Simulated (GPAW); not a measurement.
# Ni K-edge XANES of Ni (Nickel, Fm-3m), part 3 of 4

Aim: the dependence of the Ni K near-edge features of Ni (Nickel, Fm-3m) on volume.

GPAW 26.7.0; X-ray absorption from dipole matrix elements to empty bands, plane-wave PAW RPBE.

So far. Step 4 (Spectrum with XCH, Ni atom 1): The total-energy difference is 8330.13 eV. The tabulated edge of the element is 8333 eV. The functional leaves an error of a few eV in such absolute values. Step 6 (Spectrum with XCH, Ni atom 1): Against the first run the r.m.s. difference is 6 %. The highest intensity below 24 eV goes from 15.1 eV (1.63) to 15.7 eV (1.63).

## Step 7: Reference energy of the supercell

Level of this step: plane-wave PAW DFT, RPBE, self-consistent field (GPAW).

The cell changes for the next run, so it gets a reference energy of its own.

The cell differs from the one that the last finished run ended in (a 5.458 → 5.515 Å, b 5.458 → 5.515 Å, c 5.458 → 5.515 Å).

scf.py reads:

```python
import numpy as np
from ase import Atoms
from ase.parallel import parprint, paropen
from gpaw import GPAW, PW, FermiDirac, Mixer, MixerDif, setup_paths
from gpaw.test import gen
setup_paths.insert(0, '.')
gen('Ni', name='nch1s', xcname='RPBE', corehole=(1, 0, 0), write_xml=True)
from gpaw.mpi import world
world.barrier()

atoms = Atoms('Ni13',
    cell=[[-1.74413646, 5.23240938, 0],
     [0, -1.74413646, 5.23240938],
     [5.23240938, 0, -1.74413646]],
    scaled_positions=[[0, 0, 0],
     [0.38461538, 0.15384615, 0.46153846],
     [0.15384615, 0.46153846, 0.38461538],
     [0.46153846, 0.38461538, 0.15384615],
     [0.76923077, 0.30769231, 0.92307692],
     [0.53846154, 0.61538462, 0.84615385],
     [0.30769231, 0.92307692, 0.76923077],
     [0.84615385, 0.53846154, 0.61538462],
     [0.61538462, 0.84615385, 0.53846154],
     [0.92307692, 0.76923077, 0.30769231],
     [0.07692308, 0.23076923, 0.69230769],
     [0.69230769, 0.07692308, 0.23076923],
     [0.23076923, 0.69230769, 0.07692308]],
    magmoms=[2.0, 2.0, 2.0, 2.0, 2.0, 2.0, 2.0, 2.0, 2.0, 2.0, 2.0, 2.0, 2.0],
    pbc=True)
atoms.calc = calc = GPAW(legacy_gpaw=True, mode=PW(430, force_complex_dtype=True), xc='RPBE', setups={0: 'nch1s'},
    kpts={'size': (5, 5, 5), 'gamma': True}, occupations=FermiDirac(0.1),
    charge=0, mixer=MixerDif(0.05, 8, 50), maxiter=150,
    convergence={'density': 0.0001, 'eigenstates': 1e-6}, txt='scf.txt')
energy = atoms.get_potential_energy() + calc.get_reference_energy()
ef = calc.get_fermi_level()
out = dict(energy=energy, fermi=ef, forces=atoms.get_forces().tolist(), magmoms=atoms.get_magnetic_moments().tolist())
parprint(f'all-electron energy {energy:.4f} eV, Fermi level {ef:.4f} eV')
ev = np.array([[calc.get_eigenvalues(k, s) for k in range(len(calc.get_ibz_k_points()))] for s in range(calc.get_number_of_spins())])
out['homo'], out['lumo'], out['counts'] = ev[ev < ef].max(), ev[ev > ef].min(), sorted(set((ev < ef).sum((0, 2)).tolist()))
out['filled'] = (ev[:, 0] < ef).sum(1).tolist()
import json
with paropen('out.json', 'w') as f:
    json.dump(out, f)
```

The run is started by

```sh
OMP_NUM_THREADS=1 mpirun -n 4 gpaw python scf.py
```

Numbers of over 12 decimals in the logs are rounded to 6 here.

The log of the run:

```text
Input parameters:
  convergence: {density: 0.0001,
                eigenstates: 1e-06}
  kpts: {gamma: True,
         size: (5, 5, 5)}
  maxiter: 150
  mixer: {backend: pulay,
          beta: 0.05,
          method: difference,
          nmaxold: 8,
          weight: 50}
  mode: {ecut: 430.0,
         force_complex_dtype: True,
         name: pw}
  occupations: {fixmagmom: False,
                name: fermi-dirac,
[...]
*s    :     0.795780
3p(6) :    -2.624023     0.051096
4p(0) :    -0.044900     1.003134
3d(8) :    -0.323916     0.223387
*d    :     0.676084
--------------------------------

Diagonalizing with gridspacing h=0.050

state   all-electron     PAW
-------------------------------
4s:      -0.204220    -0.204454
3p:      -2.624023    -2.624754
3d:      -0.323916    -0.324670
*f:                    0.069845
-------------------------------
all-electron energy -537943.3513 eV, Fermi level 9.0583 eV
[key lines of the parts left out:]
Converged after 13 iterations.
Dipole moment: (-0.000000, 0.000000, -0.000000) |e|*Ang
Free energy:    -87.997354
Fermi level: 9.05825
```

Elapsed: 83 s, on 4 MPI ranks of AMD EPYC 9R45 (Zen 5), shared host; peak memory 0.56 GiB; 5.5 min of CPU time.

Reference energy: -537943.351 eV with the cores included.

## Step 8: Spectrum with XCH, Ni atom 1

Shorter bonds are expected to push antibonding states and scattering resonances up, and longer ones down; the cell is scaled to test that.

Changed against the first core-hole run: volume scale from 1 to 0.97.

xas.py reads:

```python
import numpy as np
from ase import Atoms
from ase.parallel import parprint, paropen
from gpaw import GPAW, PW, FermiDirac, Mixer, MixerDif, setup_paths
from gpaw.test import gen
setup_paths.insert(0, '.')
gen('Ni', name='fch1s', xcname='RPBE', corehole=(1, 0, 1), write_xml=True)
from gpaw.mpi import world
world.barrier()

atoms = Atoms('Ni13',
    cell=[[-1.74413646, 5.23240938, 0],
     [0, -1.74413646, 5.23240938],
     [5.23240938, 0, -1.74413646]],
    scaled_positions=[[0, 0, 0],
     [0.38461538, 0.15384615, 0.46153846],
     [0.15384615, 0.46153846, 0.38461538],
     [0.46153846, 0.38461538, 0.15384615],
     [0.76923077, 0.30769231, 0.92307692],
     [0.53846154, 0.61538462, 0.84615385],
     [0.30769231, 0.92307692, 0.76923077],
     [0.84615385, 0.53846154, 0.61538462],
     [0.61538462, 0.84615385, 0.53846154],
     [0.92307692, 0.76923077, 0.30769231],
     [0.07692308, 0.23076923, 0.69230769],
     [0.69230769, 0.07692308, 0.23076923],
     [0.23076923, 0.69230769, 0.07692308]],
    magmoms=[2.0, 2.0, 2.0, 2.0, 2.0, 2.0, 2.0, 2.0, 2.0, 2.0, 2.0, 2.0, 2.0],
    pbc=True)
atoms.calc = calc = GPAW(legacy_gpaw=True, mode=PW(430, force_complex_dtype=True), xc='RPBE', setups={0: 'fch1s'},
    kpts={'size': (5, 5, 5), 'gamma': True}, occupations=FermiDirac(0.1),
    charge=-1, mixer=MixerDif(0.05, 8, 50), maxiter=150,
    convergence={'density': 0.0001, 'eigenstates': 1e-6}, txt='scf.txt')
energy = atoms.get_potential_energy() + calc.get_reference_energy()
ef = calc.get_fermi_level()
out = dict(energy=energy, fermi=ef, forces=atoms.get_forces().tolist(), magmoms=atoms.get_magnetic_moments().tolist())
parprint(f'all-electron energy {energy:.4f} eV, Fermi level {ef:.4f} eV')
ev = np.array([[calc.get_eigenvalues(k, s) for k in range(len(calc.get_ibz_k_points()))] for s in range(calc.get_number_of_spins())])
out['homo'], out['lumo'], out['counts'] = ev[ev < ef].max(), ev[ev > ef].min(), sorted(set((ev < ef).sum((0, 2)).tolist()))
out['filled'] = (ev[:, 0] < ef).sum(1).tolist()

from ase.units import Ha
from gpaw.xas import dipole_matrix_elements
nb = int(calc.get_number_of_electrons() / 2) + 150
top, nb = nb, nb + 8 + nb // 12
nscf = calc.fixed_density(kpts={'size': (7, 7, 7), 'gamma': True}, nbands=nb,
    convergence={'bands': top, 'eigenstates': 5e-3}, maxiter=60, txt='nscf.txt')
cell = atoms.cell.array
ops = [cell.T @ U.T @ np.linalg.inv(cell.T) for U in nscf.wfs.kd.symmetry.op_scc]
E = np.arange(-6, 34, 0.1)
fwhm = np.interp(E, [4, 25], [1.44, 3.5])
Y, X, zero, highest = 0, 0, 1e9, 1e9
for spin in range(nscf.get_number_of_spins()):
    wfs = nscf.wfs
    mine = wfs.bd.get_slice()  # this rank's bands
    A = dipole_matrix_elements(wfs.setups[0])
    eps = np.zeros((wfs.kd.nibzkpts, nb))
    d = np.zeros((3, A.shape[1], wfs.kd.nibzkpts, nb), complex)
    for kpt in wfs.kpt_u:
        if kpt.s == spin and 0 in kpt.P_ani:
            eps[kpt.k, mine] = kpt.eps_n * Ha
            d[:, :, kpt.k, mine] = (kpt.weight * wfs.nspins / 2) ** 0.5 * np.inner(A, kpt.P_ani[0])
    world.sum(eps)
    world.sum(d)
    T = np.einsum('amkn,bmkn->abkn', d, d.conj()).real
    T = sum(np.einsum('ai,ijkn,bj->abkn', R, T, R) for R in ops) / len(ops)
    empty = eps > ef
    zero, highest = min(zero, eps[empty].min()), min(highest, eps[:, top - 1].min())
    lines = [(eps, T, empty)] if spin == 0 else lines + [(eps, T, empty)]
for eps, T, empty in lines:
    f = np.einsum('aakn->akn', T).reshape(3, -1)
    x = eps.ravel() - zero
    w = np.interp(x, E, fwhm) / 2.35482
    g = np.exp(-0.5 * ((E[:, None] - x) / w) ** 2) / (w * (2 * np.pi) ** 0.5)
    Y = Y + (f * empty.ravel()) @ g.T
    X = X + (f * ~empty.ravel()) @ g.T
out.update(E=E.round(2).tolist(), xas=Y.tolist(), xes=X.tolist(), zero=zero, valid=highest - zero, nk=len(eps), nb=nb)
for i in range(0, len(E), 10):
    parprint(f'{E[i]:7.2f}', *(f'{v:10.3e}' for v in Y[:, i]))
import json
with paropen('out.json', 'w') as f:
    json.dump(out, f)
```

The run is started by

```sh
OMP_NUM_THREADS=1 mpirun -n 4 gpaw python xas.py
```

The log of the run:

```text
Input parameters:
  charge: -1
  convergence: {density: 0.0001,
                eigenstates: 1e-06}
  kpts: {gamma: True,
         size: (5, 5, 5)}
  maxiter: 150
  mixer: {backend: pulay,
          beta: 0.05,
          method: difference,
          nmaxold: 8,
          weight: 50}
  mode: {ecut: 430.0,
         force_complex_dtype: True,
         name: pw}
  occupations: {fixmagmom: False,
[...]
4s:      -0.555255    -0.555615
3p:      -3.438124    -3.438753
3d:      -0.937399    -0.938089
*f:                   -0.021592
-------------------------------
all-electron energy -529613.1795 eV, Fermi level 9.0302 eV
  -6.00  5.256e-30  5.256e-30  5.256e-30
  -5.00  1.525e-23  1.525e-23  1.525e-23
  -4.00  3.159e-18  3.159e-18  3.159e-18
  -3.00  4.764e-14  4.764e-14  4.764e-14
[...]
32.00  2.805e-07  2.805e-07  2.805e-07
  33.00  2.621e-07  2.621e-07  2.621e-07
[key lines of the parts left out:]
Converged after 36 iterations.
Dipole moment: (0.000000, 0.000000, -0.000000) |e|*Ang
Free energy:   -132.832081
Fermi level: 9.03017
```

It took 6.5 min on 4 MPI ranks; peak memory 1.2 GiB.

```csv
E (eV),first run,this run
-2.0,0.00,0.00
-1.0,0.02,0.02
0.0,0.20,0.20
1.0,0.52,0.52
2.0,0.72,0.72
3.0,0.80,0.81
4.0,0.74,0.76
5.0,0.59,0.61
6.0,0.57,0.55
7.0,0.71,0.69
8.0,0.78,0.79
9.0,0.81,0.81
10.0,0.88,0.87
11.0,1.01,0.98
12.0,1.18,1.13
13.0,1.35,1.30
14.0,1.54,1.49
15.0,1.63,1.62
16.0,1.58,1.61
17.0,1.44,1.49
18.0,1.29,1.34
19.0,1.16,1.19
20.0,1.06,1.08
21.0,1.05,1.03
22.0,1.16,1.10
23.0,1.32,1.25
24.0,1.42,1.38
25.0,1.38,1.40
26.0,1.27,1.31
27.0,1.17,1.19
28.0,1.13,1.13
29.0,1.12,1.12
30.0,1.06,1.11
31.0,0.97,1.04
32.0,0.89,0.94
```

The scaled spectrum changes by 3 % r.m.s. The highest intensity below 24 eV goes from 15.1 eV (1.63) to 15.4 eV (1.63).

The photon energy of the zero moves by +0.04 eV.

## Step 9: Supercell without a hole, the energy reference

The cell changes for the next run, so it gets a reference energy of its own.

The cell differs from the one that the last finished run ended in (a 5.515 → 5.627 Å, b 5.515 → 5.627 Å, c 5.515 → 5.627 Å).

scf.py: that of step 7 with these lines changed.

```diff
@@ -11,5 +11,5 @@
 atoms = Atoms('Ni13',
-    cell=[[-1.74413646, 5.23240938, 0],
-     [0, -1.74413646, 5.23240938],
-     [5.23240938, 0, -1.74413646]],
+    cell=[[-1.77938104, 5.33814311, 0],
+     [0, -1.77938104, 5.33814311],
+     [5.33814311, 0, -1.77938104]],
     scaled_positions=[[0, 0, 0],
```

The run is started by

```sh
OMP_NUM_THREADS=1 mpirun -n 4 gpaw python scf.py
```

The log of the run:

```text
Input parameters:
  convergence: {density: 0.0001,
                eigenstates: 1e-06}
  kpts: {gamma: True,
         size: (5, 5, 5)}
  maxiter: 150
  mixer: {backend: pulay,
          beta: 0.05,
          method: difference,
          nmaxold: 8,
          weight: 50}
  mode: {ecut: 430.0,
         force_complex_dtype: True,
         name: pw}
  occupations: {fixmagmom: False,
                name: fermi-dirac,
[...]
*s    :     0.795780
3p(6) :    -2.624023     0.051096
4p(0) :    -0.044900     1.003134
3d(8) :    -0.323916     0.223387
*d    :     0.676084
--------------------------------

Diagonalizing with gridspacing h=0.050

state   all-electron     PAW
-------------------------------
4s:      -0.204220    -0.204454
3p:      -2.624023    -2.624754
3d:      -0.323916    -0.324670
*f:                    0.069845
-------------------------------
all-electron energy -537943.7347 eV, Fermi level 8.2706 eV
[key lines of the parts left out:]
Converged after 13 iterations.
Dipole moment: (0.000000, 0.000000, 0.000000) |e|*Ang
Free energy:    -88.399062
Fermi level: 8.27061
```

Run time: 83 s. Hardware: 4 MPI ranks; peak memory 0.54 GiB; 5.5 min of CPU time.

Reference energy: -537943.735 eV with the cores included.

## Step 10: Spectrum with XCH, Ni atom 1

Shorter bonds are expected to push antibonding states and scattering resonances up, and longer ones down; the cell is scaled to test that.

Changed against the first core-hole run: volume scale from 1 to 1.03.

xas.py: that of step 8 with these lines changed.

```diff
@@ -11,5 +11,5 @@
 atoms = Atoms('Ni13',
-    cell=[[-1.74413646, 5.23240938, 0],
-     [0, -1.74413646, 5.23240938],
-     [5.23240938, 0, -1.74413646]],
+    cell=[[-1.77938104, 5.33814311, 0],
+     [0, -1.77938104, 5.33814311],
+     [5.33814311, 0, -1.77938104]],
     scaled_positions=[[0, 0, 0],
@@ -43,3 +43,3 @@
 from gpaw.xas import dipole_matrix_elements
-nb = int(calc.get_number_of_electrons() / 2) + 150
+nb = int(calc.get_number_of_electrons() / 2) + 155
 top, nb = nb, nb + 8 + nb // 12
```

The run is started by

```sh
OMP_NUM_THREADS=1 mpirun -n 4 gpaw python xas.py
```

The log of the run:

```text
Input parameters:
  charge: -1
  convergence: {density: 0.0001,
                eigenstates: 1e-06}
  kpts: {gamma: True,
         size: (5, 5, 5)}
  maxiter: 150
  mixer: {backend: pulay,
          beta: 0.05,
          method: difference,
          nmaxold: 8,
          weight: 50}
  mode: {ecut: 430.0,
         force_complex_dtype: True,
         name: pw}
  occupations: {fixmagmom: False,
[...]
4s:      -0.555255    -0.555615
3p:      -3.438124    -3.438753
3d:      -0.937399    -0.938089
*f:                   -0.021592
-------------------------------
all-electron energy -529613.6363 eV, Fermi level 8.2419 eV
  -6.00  6.065e-30  6.065e-30  6.065e-30
  -5.00  1.726e-23  1.726e-23  1.726e-23
  -4.00  3.501e-18  3.501e-18  3.501e-18
  -3.00  5.161e-14  5.161e-14  5.161e-14
[...]
32.00  2.590e-07  2.590e-07  2.590e-07
  33.00  2.546e-07  2.546e-07  2.546e-07
[key lines of the parts left out:]
Converged after 30 iterations.
Dipole moment: (0.000000, -0.000000, -0.000000) |e|*Ang
Free energy:   -133.305232
Fermi level: 8.24185
```

Run time: 6.8 min. Hardware: 4 MPI ranks; peak memory 1.2 GiB.

```
E (eV)  first run  this run
  -2.0       0.00      0.00
  -1.0       0.02      0.02
   0.0       0.20      0.20
   1.0       0.52      0.51
   2.0       0.72      0.71
   3.0       0.80      0.78
   4.0       0.74      0.72
   5.0       0.59      0.57
   6.0       0.57      0.59
   7.0       0.71      0.72
   8.0       0.78      0.78
   9.0       0.81      0.81
  10.0       0.88      0.90
  11.0       1.01      1.05
  12.0       1.18      1.22
  13.0       1.35      1.41
  14.0       1.54      1.58
  15.0       1.63      1.63
  16.0       1.58      1.55
  17.0       1.44      1.40
  18.0       1.29      1.25
  19.0       1.16      1.12
  20.0       1.06      1.05
  21.0       1.05      1.09
  22.0       1.16      1.24
  23.0       1.32      1.39
  24.0       1.42      1.43
  25.0       1.38      1.35
  26.0       1.27      1.23
  27.0       1.17      1.15
  28.0       1.13      1.13
  29.0       1.12      1.09
  30.0       1.06      1.00
  31.0       0.97      0.91
  32.0       0.89      0.86
```

Against the first run the r.m.s. difference is 3 %. The highest intensity below 24 eV goes from 15.1 eV (1.63) to 14.8 eV (1.63).

The photon energy of the zero moves by -0.04 eV.

## Step 11: Reference energy of the supercell

The cell changes for the next run, so it gets a reference energy of its own.

The cell differs from the one that the last finished run ended in (a 5.627 → 5.681 Å, b 5.627 → 5.681 Å, c 5.627 → 5.681 Å).

scf.py: that of step 9 with these lines changed.

```diff
@@ -11,5 +11,5 @@
 atoms = Atoms('Ni13',
-    cell=[[-1.77938104, 5.33814311, 0],
-     [0, -1.77938104, 5.33814311],
-     [5.33814311, 0, -1.77938104]],
+    cell=[[-1.79649152, 5.38947455, 0],
+     [0, -1.79649152, 5.38947455],
+     [5.38947455, 0, -1.79649152]],
     scaled_positions=[[0, 0, 0],
```

The run is started by

```sh
OMP_NUM_THREADS=1 mpirun -n 4 gpaw python scf.py
```

The log of the run:

```text
Input parameters:
  convergence: {density: 0.0001,
                eigenstates: 1e-06}
  kpts: {gamma: True,
         size: (5, 5, 5)}
  maxiter: 150
  mixer: {backend: pulay,
          beta: 0.05,
          method: difference,
          nmaxold: 8,
          weight: 50}
  mode: {ecut: 430.0,
         force_complex_dtype: True,
         name: pw}
  occupations: {fixmagmom: False,
                name: fermi-dirac,
[...]
*s    :     0.795780
3p(6) :    -2.624023     0.051096
4p(0) :    -0.044900     1.003134
3d(8) :    -0.323916     0.223387
*d    :     0.676084
--------------------------------

Diagonalizing with gridspacing h=0.050

state   all-electron     PAW
-------------------------------
4s:      -0.204220    -0.204454
3p:      -2.624023    -2.624754
3d:      -0.323916    -0.324670
*f:                    0.069845
-------------------------------
all-electron energy -537943.6927 eV, Fermi level 7.9055 eV
[key lines of the parts left out:]
Converged after 11 iterations.
Dipole moment: (0.000000, 0.000000, 0.000000) |e|*Ang
Free energy:    -88.366291
Fermi level: 7.90548
```

Run time: 74 s. Hardware: 4 MPI ranks; peak memory 0.56 GiB.

Reference energy: -537943.693 eV with the cores included.

(Part 3 of 4 ends here.)

[Banner, clock and machine lines of the logs are left out without a mark of their own.]

[Logs are printed without paths, hosts, clocks, repeated set-up lines and the standing remarks that a program may print on its own settings, such as how far it seeks lower states.]

[Hosts, paths, dates, database ids (printed as entryN), source tags and the programs' standing remarks are cut or masked in the printed files.]

[Lists of maxima count a maximum above −3 eV only where it reaches 4 % of the highest in the window and stands out from its surroundings by 2 % of it (1.5 % where it reaches 55 %); shoulders and weaker maxima are passed over, and of the rest the first, up to two pre-edge ones and the few strongest are named.]
